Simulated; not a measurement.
# Ionisation potential and electron affinity of TeWSe (2H monolayer (Janus)), part 2 of 2

Aim: where the band edges of TeWSe (2H monolayer (Janus)) lie below the vacuum, level by level.

Density functionals and G0W0, plane waves, PAW, Coulomb interaction cut off across the vacuum. Known limits of the many-body steps: not at the basis limit; coarse mesh for a sheet; no spin-orbit coupling.

So far. Step 3 (HSE06, 6×6×1 mesh): The gap stands +0.46 eV against PBEsol. Step 4 (PBE0, 6×6×1 mesh): The gap stands +1.12 eV against PBEsol, and the conduction bottom moves to (0.333, 0.333, 0.000).

## (5) G0W0@PBEsol, 118 bands, 6×6×1 mesh

Now the one-shot GW correction: screening in the RPA, then the self-energy of the levels asked for. This step takes PAW set soft_1 files.

This step: G0W0 on PBEsol, plane waves, PAW; PAW set soft_1.

input.yaml reads:

```yaml
crystal:
  lattice:
    - [3.3814410947, 0.0, 0.0]
    - [-1.6907205473, 2.9284138894, 0.0]
    - [0.0, 0.0, 30.2]
  atoms:
    - { symbol: W, position: [0.3333333333, 0.6666666667, 0.5041438532] }
    - { symbol: Se, position: [0.6666666667, 0.3333333333, 0.5577226774] }
    - { symbol: Te, position: [0.6666666667, 0.3333333333, 0.4422773226] }
  periodic: [true, true, false]
kpoints:
  mp_grid: { grid: [6, 6, 1] }
hamiltonian:
  xc: pbesol
  pseudopotentials: { kind: paw, paw: { folder: soft_1 }, xc_functional: pbe }
scf:
  occupations: { method: fixed }
gw:
  n_empty_bands: 95
  ecut_chi: 27.0
  qp_bands: [v2, c2]
  qp_kpoints: band_edges
  screening: { model: contour_deformation }
```

On the command line:

```sh
$ dft run input.yaml --threads 4 --pin off --max-ram 17510MiB --backend cpu --events-out ev --progress --plain --runs-dir out
```

Numbers of over 12 decimals in the logs are rounded to 6 here.

The program printed:

```text
[...]
Crystal: 3 atoms, lattice volume = 299.048 Å³
Basis set: ecut = 420 eV, 5885 PW (Γ)
Bands: 28, of which v1, the nominal top of the filled ones, is band 23 counted from 1 (22 counted from 0)
Symmetry: 6 space group operations
[...]
k-points: 7 of 36 (time reversal used)
[...]
1    25     -2.3692   -13.2853    -3.3561   -17.7383  0.7438    -1.2070    -1.2724  root
[...]
6    22     -7.0499   -18.7288     2.5847   -16.3332  0.7144    -6.8623    -6.8609  root
     6    23     -4.9940   -17.8101     0.8749   -17.4140  0.7350    -4.5200    -4.5152  root
     6    24     -3.4973   -15.1852    -3.1201   -19.4602  0.7314    -2.2754    -2.3424  root
     6    25     -2.5598   -12.7463    -3.3431   -17.0973  0.7401    -1.5014    -1.5520  root
[key lines of the parts left out:]
SCF converged after 10 iterations
Free energy (F): -22584.274535 eV
Fermi energy:    -4.993992 eV
```

It took 29 s on 4 threads of Arm Neoverse V1, shared host; peak memory 1 GiB; 1.8 min of CPU time.

This step gave:

| Quantity | Value |
| --- | --- |
| bands summed | 118 |
| plane waves in the screening matrix | 115 |
| G0W0 gap on the mesh | 2.021 eV |
| k of the valence top | 0.3333, 0.3333, 0 |
| k of the conduction bottom | 0.1667, 0.1667, 0 |
| starting gap on the mesh | 1.497 eV |
| least direct G0W0 gap on the computed points | 2.173 eV |

The gap on the mesh goes from 1.50 eV to 2.02 eV, a correction of +0.52 eV, though a band edge has moved to another state.

## (6) G0W0@PBEsol, 292 bands, 6×6×1 mesh

Another rung: the empty bands reach about as high as the screening cutoff, so the two stay in balance.

Changes to input.yaml since step 5:

```diff
@@ -18,4 +18,4 @@
 gw:
-  n_empty_bands: 95
-  ecut_chi: 27.0
+  n_empty_bands: 269
+  ecut_chi: 54.0
   qp_bands: [v2, c2]
```

The program printed:

```text
[...]
Crystal: 3 atoms, lattice volume = 299.048 Å³
Basis set: ecut = 420 eV, 5885 PW (Γ)
Bands: 28, of which v1, the nominal top of the filled ones, is band 23 counted from 1 (22 counted from 0)
Symmetry: 6 space group operations
[...]
k-points: 7 of 36 (time reversal used)
[...]
1    25     -2.3692   -13.2853    -3.6988   -17.7383  0.7359    -1.5907    -1.6150  root
[...]
6    22     -7.0499   -18.7288     2.2638   -16.3332  0.7058    -7.1823    -7.1817  root
     6    23     -4.9940   -17.8101     0.4829   -17.4140  0.7262    -4.9073    -4.9071  root
     6    24     -3.4973   -15.1852    -3.5166   -19.4602  0.7213    -2.7182    -2.7389  root
     6    25     -2.5598   -12.7463    -3.6694   -17.0973  0.7327    -1.8595    -1.8783  root
[key lines of the parts left out:]
SCF converged after 10 iterations
Free energy (F): -22584.274535 eV
Fermi energy:    -4.993992 eV
```

Run time: 1.9 min. Hardware: 4 threads; peak memory 2.4 GiB; 7.3 min of CPU time.

This step gave:

```
bands summed                                 : 292
plane waves in the screening matrix          : 241
G0W0 gap on the mesh                         : 2.075 eV
k of the valence top                         : 0.3333, 0.3333, 0
k of the conduction bottom                   : 0.1667, 0.1667, 0
starting gap on the mesh                     : 1.497 eV
least direct G0W0 gap on the computed points : 2.168 eV
```

Against the run with 6×6×1 mesh, 95 empty bands, screening to 27 eV, PAW set soft_1 files, the gap moves by +0.05 eV.

## (7) G0W0@PBEsol, 602 bands, 6×6×1 mesh

Changes to input.yaml since step 6:

```diff
@@ -17,5 +17,6 @@
   occupations: { method: fixed }
+  convergence: { dr2_threshold: 1.0e-10 }
 gw:
-  n_empty_bands: 269
-  ecut_chi: 54.0
+  n_empty_bands: 579
+  ecut_chi: 90.0
   qp_bands: [v2, c2]
```

The program printed:

```text
[...]
Crystal: 3 atoms, lattice volume = 299.048 Å³
Basis set: ecut = 420 eV, 5885 PW (Γ)
Bands: 28, of which v1, the nominal top of the filled ones, is band 23 counted from 1 (22 counted from 0)
Symmetry: 6 space group operations
[...]
k-points: 7 of 36 (time reversal used)
[...]
1    25     -2.3688   -13.2853    -3.9217   -17.7383  0.7322    -1.8267    -1.8376  root
[...]
6    22     -7.0495   -18.7288     2.0128   -16.3332  0.7034    -7.4386    -7.4324  root
     6    23     -4.9936   -17.8101     0.2609   -17.4140  0.7223    -5.1292    -5.1288  root
     6    24     -3.4969   -15.1852    -3.7498   -19.4602  0.7158    -2.9628    -2.9717  root
     6    25     -2.5594   -12.7463    -3.8578   -17.0973  0.7293    -2.0575    -2.0664  root
[key lines of the parts left out:]
SCF converged after 14 iterations
Free energy (F): -22584.274535 eV
Fermi energy:    -4.993589 eV
```

Elapsed: 8.9 min, on 4 threads; peak memory 6.1 GiB; 35 min of CPU time.

Numbers from this step:

```yaml
bands_summed: 602
plane_waves_in_the_screening_matrix: 605
g0w0_gap_on_the_mesh: 2.087 eV
k_of_the_valence_top: 0.3333, 0.3333, 0
k_of_the_conduction_bottom: 0.1667, 0.1667, 0
starting_gap_on_the_mesh: 1.497 eV
least_direct_g0w0_gap_on_the_computed_points: 2.157 eV
```

Against the run with 6×6×1 mesh, 269 empty bands, screening to 54 eV, PAW set soft_1 files, the gap moves by +0.012 eV.

## (8) Edges on one scale

Energies in eV below the vacuum level of the top face. Times are wall times on 4 threads of Arm Neoverse V1, shared host, good to a factor of about two.

| level | mesh | ionisation potential | electron affinity | difference | time |
| --- | --- | --- | --- | --- | --- |
| PBEsol | 6×6×1 | 5.33 | 3.83 | 1.50 | 5.3 s |
| HSE06 | 6×6×1 | 5.65 | 3.69 | 1.96 | 80 s |
| PBE0 | 6×6×1 | 5.98 | 3.36 | 2.62 | 78 s |
| G0W0@PBEsol, 118 bands | 6×6×1 | 4.85 | 2.83 | 2.02 | 29 s |
| G0W0@PBEsol, 292 bands | 6×6×1 | 5.24 | 3.17 | 2.07 | 1.9 min |
| G0W0@PBEsol, 602 bands | 6×6×1 | 5.46 | 3.38 | 2.09 | 8.9 min |

## (9) Summary of results

```json
{
 "PBEsol": "IP 5.33 eV, EA 3.83 eV",
 "HSE06": "IP 5.65 eV, EA 3.69 eV",
 "PBE0": "IP 5.98 eV, EA 3.36 eV",
 "G0W0@PBEsol, 602 bands (short of the band limit)": "IP 5.46 eV, EA 3.38 eV",
 "estimated G0W0 limit": "IP 5.67 eV, EA 3.57 eV",
 "known limits": "not at the basis limit; coarse mesh for a sheet; no spin-orbit coupling"
}
```

**Reading.** From 118 to 602 bands the ionisation potential grows by +0.61 eV while the gap changes by +0.07 eV. A line in one over the bands estimates limits of 5.67 eV and 3.57 eV; the pair below gives 5.51 eV for the first, so the estimate is still climbing and is likely low. The sheet has a dipole: the vacuum levels of its two faces differ (by 0.67 eV in one of the runs), so the bottom face's values shift. Absolute G0W0 levels, the valence edge above all, usually converge more slowly with bands than the gap, and all values hold for this one mesh. The mesh in the plane is coarse for a sheet; gap and any exciton binding can still move on denser ones. The many-body steps are scalar-relativistic: spin-orbit coupling is not in them.

[Paths, hosts, dates, memory and timing lines, banners, echoed tables and standing remarks are left out of the program output.]

[Logs are printed without paths, hosts, clocks, repeated set-up lines and the standing remarks that a program may print on its own settings, such as how far it seeks lower states.]

[Runs of the session that timed out or met a known fault of the program may be left out.]

[Cells called generated may have been cut or substituted from an entry of the Crystallography Open Database or the Materials Project.]

[Hosts, paths, dates, database ids (printed as entryN), source tags and the programs' standing remarks are cut or masked in the printed files.]
